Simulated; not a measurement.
## LaSnGe in the AlB2 type: lattice stability ahead of a resistivity run

The plan: relax LaSnGe in the AlB2 type, check its phonons, and, if the lattice is stable, compute its Eliashberg function and ρ(T).

Calculated with an electronic-structure code; DFT PBE, scalar-relativistic, plane waves, PAW; PAW set soft_1.

The structure was built from a prototype and need not be the compound's stable phase.

### Step 1. Starting point

Symmetry: P-6m2, No. 187, hexagonal system. The conventional cell has a = 4.566 Å, b = 4.566 Å, c = 4.794 Å, α = 90.00°, β = 90.00°, γ = 120.00°. Nearest to La lie 6 Ge at 3.56 Å and 6 Sn at 3.56 Å. Nearest to Ge lie 3 Sn at 2.64 Å and 6 La at 3.56 Å. Nearest to Sn lie 3 Ge at 2.64 Å and 6 La at 3.56 Å. Farther neighbours are not listed.

### Step 2. Quick single point

One cheap point first: pressure, gap and cost.

input.yaml reads:

```yaml
crystal:
  lattice:
    - [4.56613, 0.0, 0.0]
    - [-2.28306, 3.95438, 0.0]
    - [0.0, 0.0, 4.79443]
  atoms:
    - { symbol: La, position: [0.0, 0.0, 0.0] }
    - { symbol: Ge, position: [0.33333333, 0.66666667, 0.5] }
    - { symbol: Sn, position: [0.66666667, 0.33333333, 0.5] }
kpoints:
  mp_grid: { grid: [6, 6, 4] }
hamiltonian:
  xc: pbe
  pseudopotentials: { kind: paw, paw: { folder: soft_1 } }
scf:
  occupations: { method: gaussian, width: 0.1 }
output:
  forces: true
  stress: true
  eigenvalues: true
```

Launch:

```sh
dft run input.yaml --threads 4 --pin off --max-ram 12288MiB --backend cpu --events-out ev --progress --plain --runs-dir out
```

Numbers of over 12 decimals in the logs are rounded to 6 here.

Output:

```text
[the first part of the log is left out]
E sigma→0 (E₀):  -16570.995805 eV
Entropy (-TS):   -0.015725 eV (-5.242 meV/atom)
Fermi energy:    10.720563 eV
--- Per-component energies (eV) ---
  E_band       = -264.141349
  E_kinetic    = 443.719397
  E_local      = -3900.539528  (includes V_loc(G=0)·N_el)
  E_nonlocal   = 449.589086
  E_hartree    = 1859.404674
  E_xc         = -339.528436
  E_vxc        = -289.294682  (∫ρ·V_xc dr)
  E_paw        = -11798.664946  (= ΣΔE_a)
  E_vpaw       = -686.426067  (= ΣTr[D̂ρ^β])
  E_aug_tail   = 0.000312  (compensation charges beyond the density's cutoff)
  E_ewald      = -3284.968502
  E_smearing   = -0.015725  (= −TS)
  E_closure    = 0.000000  (closes the sum)
  Σ components = -16571.003667   (vs F -16571.003667, Δ=0.00e0)
--- Forces (eV/Å), atoms counted from 1 ---
  atom   1  La     0.00000000     0.00000000     0.00000000
  atom   2  Ge     0.00000000     0.00000000     0.00000000
  atom   3  Sn    -0.00000000    -0.00000000     0.00000000
  max |Σ_I F_I| component: 3.70e-17 eV/Å
--- Stress (GPa, compression-positive) ---
        2.233100       0.000000       0.000000
        0.000000       2.233100       0.000000
        0.000000       0.000000      -6.469604
  P = ⅓ Tr σ = -0.6678 GPa (-6.678 kbar)
--- Band table (eV; the first three rows and the last of 21) ---
  k-point 0: bands = ["-22.7656", "-14.0885", "-14.0885", "-14.0040", "-14.0040", "-13.9931", "-10.9751", "-10.9751", "-10.8583", "-10.8583", "-10.8542", "-6.4598", "-6.3373", "-6.3373", "-0.4040", "7.7731", "8.2436", "8.2436", "8.5552", "9.7389", "11.4470", "11.4470", "11.8616", "11.8616"]
  k-point 1: bands = ["-22.7638", "-14.0884", "-14.0884", "-14.0042", "-14.0042", "-13.9928", "-10.9745", "-10.9745", "-10.8597", "-10.8597", "-10.8524", "-6.5404", "-6.3319", "-6.3319", "-0.1333", "7.0359", "8.0073", "8.4582", "8.4582", "10.8483", "10.8483", "10.9373", "11.7244", "11.7749"]
  k-point 2: bands = ["-22.7620", "-14.0884", "-14.0884", "-14.0043", "-14.0043", "-13.9926", "-10.9738", "-10.9738", "-10.8611", "-10.8611", "-10.8507", "-6.6174", "-6.3265", "-6.3265", "0.1628", "6.1707", "8.1874", "8.7328", "8.7328", "10.3946", "10.3946", "11.3648", "11.4705", "11.4705"]
  k-point 20: bands = ["-22.7503", "-14.0997", "-14.0910", "-14.0049", "-14.0038", "-13.9906", "-10.9708", "-10.9461", "-10.8689", "-10.8585", "-10.8385", "-6.5111", "-6.4603", "-6.4469", "1.6618", "2.4961", "6.6581", "8.6866", "8.7156", "11.6891", "11.7163", "11.7296", "11.8755", "11.9103"]
```

The job ended after 1.7 s (4 threads of Arm Neoverse V2, shared host; peak memory 0.36 GiB; 5.8 s of CPU time).

Numbers from this step:

```yaml
pressure: -0.6678 GPa
volume_per_atom: 28.86 Å³/atom
metallic_on_mesh: yes
gap_on_the_k_mesh: 0 eV
```

The start is at -0.67 GPa on this mesh and has no gap.

### Step 3. Relaxation

Lattice constant and positions set the bands and the force constants, so the cell is relaxed first.

input.yaml, as its differences from that of step 2:

```diff
@@ -10,3 +10,3 @@
 kpoints:
-  mp_grid: { grid: [6, 6, 4] }
+  mp_grid: { grid: [9, 9, 6] }
 hamiltonian:
@@ -20 +20,6 @@
   eigenvalues: true
+relax:
+  adjacent_minimum: "off"
+  f_tol: 0.005
+  max_steps: 80
+  cell: { stress_tol: 0.05 }
```

Output:

```text
[...]
Crystal: 3 atoms, lattice volume = 86.569 Å³
Basis set: ecut = 420 eV, 1691 PW (Γ), exchange–correlation on 64×64×72 points (8 copies of the dense FFT grid, shifted against one another)
Bands: 24, of which v1, the nominal top of the filled ones, is band 20 counted from 1 (19 counted from 0)
Symmetry: 12 space group operations
[...]
k-points: 48 of 486 (time reversal used)
[...]
SCF iter   1: F=—  HF=-16571.907683 eV  |F-HF|=—  |Δ(HF+E_count)|=         —  Δρ=4.76e-2  dr2=5.19e0  ethr=3.10e-3  ⟨swp⟩=5.8  Hψ=4978  notcnv=0
[...]
SCF iter  10: F=-16571.004875 eV  HF=-16571.004875 eV  |F-HF|=3.99e-9  |Δ(HF+E_count)|=   2.22e-8  Δρ=2.14e-6  dr2=6.92e-9  ethr=2.56e-10  ⟨swp⟩=10.2  Hψ=6887  notcnv=0
SCF 1 converged in 10 iterations: F = -16571.004875 eV  dr2 = 6.92e-9
[...]
relax step   1: F+E_penalty+E_count = -16571.00487458 eV  Δ(F+E_penalty+E_count) = +0.000e0 eV  max|allowed force component| = 2.128e-16 eV/Å  Δτ_max = 0.0000 Å  P = -0.225 GPa  Ω = 86.569 Å³  (10 SCF iters, dr2 threshold 1.00e-7 eV, accepted)
Crystal: 3 atoms, lattice volume = 85.555 Å³
Basis set: ecut = 420 eV, 1677 PW (Γ), exchange–correlation on 64×64×72 points (8 copies of the dense FFT grid, shifted against one another)
[...]
iter 1 solved again at ethr=3.08e-5 eV; its pass at ethr=3.10e-3 eV (dr2=1.20e-2 eV) is discarded
[...]
SCF iter   7: F=-16571.182216 eV  HF=-16571.182216 eV  |F-HF|=1.02e-8  |Δ(HF+E_count)|=   1.28e-7  Δρ=6.41e-6  dr2=4.90e-8  ethr=7.69e-10  ⟨swp⟩=8.9  Hψ=6670  notcnv=0
SCF 2 converged in 7 iterations: F = -16571.182216 eV  dr2 = 4.90e-8
relax step   2: F+E_penalty+E_count = -16571.18221601 eV  Δ(F+E_penalty+E_count) = -1.773e-1 eV  max|allowed force component| = 1.210e-16 eV/Å  Δτ_max = 0.0000 Å  P = -0.462 GPa  Ω = 85.555 Å³  energy of the carried Pulay correction = +5.536e-5 eV  (7 SCF iters, dr2 threshold 3.00e-7 eV, accepted)
Crystal: 3 atoms, lattice volume = 83.156 Å³
Basis set: ecut = 420 eV, 1605 PW (Γ), exchange–correlation on 64×64×72 points (8 copies of the dense FFT grid, shifted against one another)
[...]
SCF iter   7: F=-16571.254783 eV  HF=-16571.254784 eV  |F-HF|=1.35e-8  |Δ(HF+E_count)|=   2.12e-7  Δρ=5.90e-6  dr2=4.27e-8  ethr=7.69e-10  ⟨swp⟩=10.1  Hψ=7021  notcnv=0
SCF 3 converged in 7 iterations: F = -16571.254783 eV  dr2 = 4.27e-8
relax step   3: F+E_penalty+E_count = -16571.25478349 eV  Δ(F+E_penalty+E_count) = -7.257e-2 eV  max|allowed force component| = 2.128e-16 eV/Å  Δτ_max = 0.0000 Å  P = +0.277 GPa  Ω = 83.156 Å³  energy of the carried Pulay correction = +2.234e-4 eV  (7 SCF iters, dr2 threshold 3.00e-7 eV, accepted)
[...]
relax step   4: F+E_penalty+E_count = -16571.26177947 eV  Δ(F+E_penalty+E_count) = -6.996e-3 eV  max|allowed force component| = 9.869e-17 eV/Å  Δτ_max = 0.0000 Å  P = -0.045 GPa  Ω = 83.239 Å³  energy of the carried Pulay correction = +2.103e-4 eV  (6 SCF iters, dr2 threshold 3.00e-7 eV, accepted)
[...]
relax step   5: F+E_penalty+E_count = -16571.26245955 eV  Δ(F+E_penalty+E_count) = -6.801e-4 eV  max|allowed force component| = 2.583e-16 eV/Å  Δτ_max = 0.0000 Å  P = +0.035 GPa  Ω = 82.850 Å³  energy of the carried Pulay correction = +2.375e-4 eV  (6 SCF iters, dr2 threshold 2.89e-7 eV, accepted)
[...]
relax step   6: F+E_penalty+E_count = -16571.26257701 eV  Δ(F+E_penalty+E_count) = -1.175e-4 eV  max|allowed force component| = 2.113e-16 eV/Å  Δτ_max = 0.0000 Å  P = -0.002 GPa  Ω = 82.987 Å³  energy of the carried Pulay correction = +2.277e-4 eV  (5 SCF iters, dr2 threshold 6.08e-8 eV, accepted)
Basis set: ecut = 420 eV, 1629 PW (Γ), exchange–correlation on 64×64×60 points (8 copies of the dense FFT grid, shifted against one another)
[...]
SCF iter   6: F=-16571.262660 eV  HF=-16571.262660 eV  |F-HF|=1.82e-11  |Δ(HF+E_count)|=  2.55e-11  Δρ=1.12e-7  dr2=1.87e-11  ethr=1.00e-12  ⟨swp⟩=7.0  Hψ=6261  notcnv=0
SCF 7 converged in 6 iterations: F = -16571.262660 eV  dr2 = 1.87e-11
relax step   7: F+E_penalty+E_count = -16571.26266048 eV  Δ(F+E_penalty+E_count) = -8.347e-5 eV  max|allowed force component| = 6.206e-17 eV/Å  Δτ_max = 0.0000 Å  P = -0.002 GPa  Ω = 82.987 Å³  stress off target by 1.78e-2 GPa  SCF on the basis re-selected at this cell (its energy is not comparable with the rows above)  (6 SCF iters)
basis re-selected at this cell: Δ(F+E_penalty+E_count) = -8.347e-5 eV, ΔP = +0.001 GPa vs the last step (what re-selecting the basis moved, of the pressure what is left beyond the Pulay correction that the steps carried, after the strain that the cell walked since its last selection, with what the two solves' SCF thresholds leave and, on support functions, any second-order correction that the steps lacked; it is no measure of the basis error at this ecutwfc). The dense FFT grid was sized anew with the basis: this SCF ran on 32×32×30 points, the steps before it on 32×32×36, so part of this shift can come from that change (see relax.cell in the input reference). [rest of the remark cut]
SCF converged after 6 iterations
Free energy (F): -16571.262660 eV
[...]
Internal energy: -16571.252333 eV  (E = F + TS)
E sigma→0 (E₀):  -16571.257497 eV
Entropy (-TS):   -0.010328 eV (-3.443 meV/atom)
Fermi energy:    10.911505 eV
[...]
--- Stress (GPa, compression-positive) ---
        0.006557      -0.000000      -0.000000
       -0.000000       0.006557       0.000000
       -0.000000       0.000000      -0.017791
  P = ⅓ Tr σ = -0.0016 GPa (-0.016 kbar)
--- Band table (eV; the first three rows and the last of 48) ---
  k-point 0: bands = [... 16 lower, 8.2917, 8.2917, 10.0778, 10.4009, 11.8646, 11.8646, 12.5041, 12.5041]
  k-point 1: bands = [... 16 lower, 8.4582, 8.4582, 8.7596, 11.2953, 11.3249, 11.3249, 12.4609, 12.4609]
  k-point 2: bands = [... 16 lower, 7.9336, 8.8758, 8.8758, 10.5573, 10.5573, 11.9808, 12.1928, 12.2036]
  k-point 47: bands = [... 16 lower, 7.7207, 8.9476, 9.0023, 11.7462, 11.9316, 12.2705, 12.4476, 12.5983]
--- Relaxed structure (6 steps of the walk, 6 accepted, 1 SCFs on fresh bases) ---
  F+E_penalty+E_count = -16571.26266048 eV   max|allowed force component| = 6.206e-17 eV/Å   (the final SCF, on the basis selected at the relaxed cell)
  cell:  # Å, volume = 82.9869 Å³
    - [4.756244, -3.0069452347116207e-6, 0.0]
    - [-2.378120, 4.119030, 0.0]
    - [0.0, 0.0, 4.235947]
  atoms:
    - { symbol: La, position: [0, 0, 0.0] }
    - { symbol: Ge, position: [0.333333, 0.666667, 0.500000] }
    - { symbol: Sn, position: [0.666667, 0.333333, 0.500000] }
```

Elapsed: 25 s, on 4 threads; peak memory 0.43 GiB.

The steps of the relaxation:

| step | energy less that of the first step (eV) | largest force component (eV/Å) | pressure (GPa) | volume (Å³) |
| --- | --- | --- | --- | --- |
| 1 | 0.0000 | 0.0000 | -0.23 | 86.57 |
| 2 | -0.1773 | 0.0000 | -0.46 | 85.56 |
| 3 | -0.2499 | 0.0000 | 0.28 | 83.16 |
| 4 | -0.2569 | 0.0000 | -0.04 | 83.24 |
| 5 | -0.2576 | 0.0000 | 0.03 | 82.85 |
| 6 | -0.2577 | 0.0000 | 0.00 | 82.99 |
| 7* | -0.2578 | 0.0000 | 0.00 | 82.99 |

Relaxation steps marked * repeat the geometry before them on a plane-wave basis chosen anew for their cell, so energy and pressure can jump there.

The run keeps the 12 symmetry operations that it works with, so distortions that break them were not tested.

```csv
"conventional cell, symmetrised",before,after,change
a (Å),4.566,4.756,+4.2 %
b (Å),4.566,4.756,+4.2 %
c (Å),4.794,4.236,-11.6 %
volume (Å³/atom),28.86,27.66,-4.1 %
```

The relaxed structure:

```xyz
3
Lattice="4.7562 0.0000 0.0000 -2.3781 4.1190 0.0000 0.0000 0.0000 4.2359" Properties=species:S:1:pos:R:3 pbc="T T T"
La    0.0000    0.0000    0.0000
Ge    0.0000    2.7460    2.1180
Sn    2.3781    1.3730    2.1180
```

This step gave:

- pressure: -0.001559 GPa
- volume per atom: 27.66 Å³/atom

The largest force is now zero by symmetry and the largest stress component 0.018 GPa.

### Step 4. Relaxing tightly for phonons

No force is left; the cell is relaxed once more with another smearing and tight thresholds.

input.yaml, the sections that differ from step 3:

```yaml
crystal:
  lattice:
    - [4.7562443911, -3.0069e-06, 0.0]
    - [-2.3781195915, 4.1190299728, 0.0]
    - [0.0, 0.0, 4.2359472915]
  atoms:
    - { symbol: La, position: [0.0, 0.0, 0.0] }
    - { symbol: Ge, position: [0.3333333333, 0.6666666667, 0.5] }
    - { symbol: Sn, position: [0.6666666667, 0.3333333333, 0.5] }
kpoints:
  mp_grid: { grid: [6, 6, 6] }
scf:
  occupations: { method: methfessel_paxton, width: 0.2 }
relax:
  adjacent_minimum: "off"
  f_tol: 0.001
  max_steps: 60
  cell: { stress_tol: 0.01 }
# hamiltonian, output: as in step 3
```

Output:

```text
[the first part of the log is left out]
  E_vxc        = -290.422252  (∫ρ·V_xc dr)
  E_paw        = -11797.285937  (= ΣΔE_a)
  E_vpaw       = -684.386271  (= ΣTr[D̂ρ^β])
  E_aug_tail   = 0.000308  (compensation charges beyond the density's cutoff)
  E_ewald      = -3411.601428
  E_smearing   = -0.009115  (= −TS)
  E_closure    = -0.000000  (closes the sum)
  Σ components = -16571.246449   (vs F -16571.246449, Δ=0.00e0)
[...]
--- Stress (GPa, compression-positive) ---
       -0.000678       0.000000       0.000000
        0.000000      -0.000678       0.000000
        0.000000       0.000000      -0.000275
  P = ⅓ Tr σ = -0.0005 GPa (-0.005 kbar)
--- Band table (eV; the first three rows and the last of 28) ---
[...]
--- Relaxed structure (3 steps of the walk, 3 accepted, 1 SCFs on fresh bases) ---
[...]
cell:  # Å, volume = 82.7535 Å³
    - [4.756651, -3.0071560779813025e-6, 0.0]
    - [-2.378323, 4.119382, 0.0]
    - [0.0, 0.0, 4.223311]
  atoms:
    - { symbol: La, position: [0, 0, 0.0] }
    - { symbol: Ge, position: [0.333333, 0.666667, 0.5] }
    - { symbol: Sn, position: [0.666667, 0.333333, 0.5] }
```

It took 7.8 s on 4 threads; peak memory 0.39 GiB; 29 s of CPU time.

Step by step:

```csv
step,energy less that of the first step (eV),largest force component (eV/Å),pressure (GPa),volume (Å³)
1,0.0000,0.0000,-0.12,82.99
2,-0.0002,0.0000,0.04,82.69
3,-0.0002,0.0000,0.00,82.75
4,-0.0002,0.0000,0.00,82.75
```

The log counts 1 steps on a newly chosen plane-wave basis, not all of them marked here; energy and pressure can jump at such steps.

| conventional cell, symmetrised | before | after | change |
| --- | --- | --- | --- |
| a (Å) | 4.756 | 4.757 | +0.0 % |
| b (Å) | 4.756 | 4.757 | +0.0 % |
| c (Å) | 4.236 | 4.223 | -0.3 % |
| volume (Å³/atom) | 27.66 | 27.58 | -0.3 % |

The relaxed structure:

```xyz
3
Lattice="4.7567 0.0000 0.0000 -2.3783 4.1194 0.0000 0.0000 0.0000 4.2233" Properties=species:S:1:pos:R:3 pbc="T T T"
La    0.0000    0.0000    0.0000
Ge    0.0000    2.7463    2.1117
Sn    2.3783    1.3731    2.1117
```

Numbers from this step:

```yaml
pressure: -5.44e-4 GPa
volume_per_atom: 27.58 Å³/atom
```

The largest force is now zero by symmetry and the largest stress component 6.8e-4 GPa, small enough for phonons.

(Continued in part 2 of 2.)

[Logs are printed without paths, hosts, clocks, repeated set-up lines and the standing remarks that a program may print on its own settings, such as how far it seeks lower states.]

[Hosts, paths, dates, database ids (printed as entryN), source tags and the programs' standing remarks are cut or masked in the printed files.]
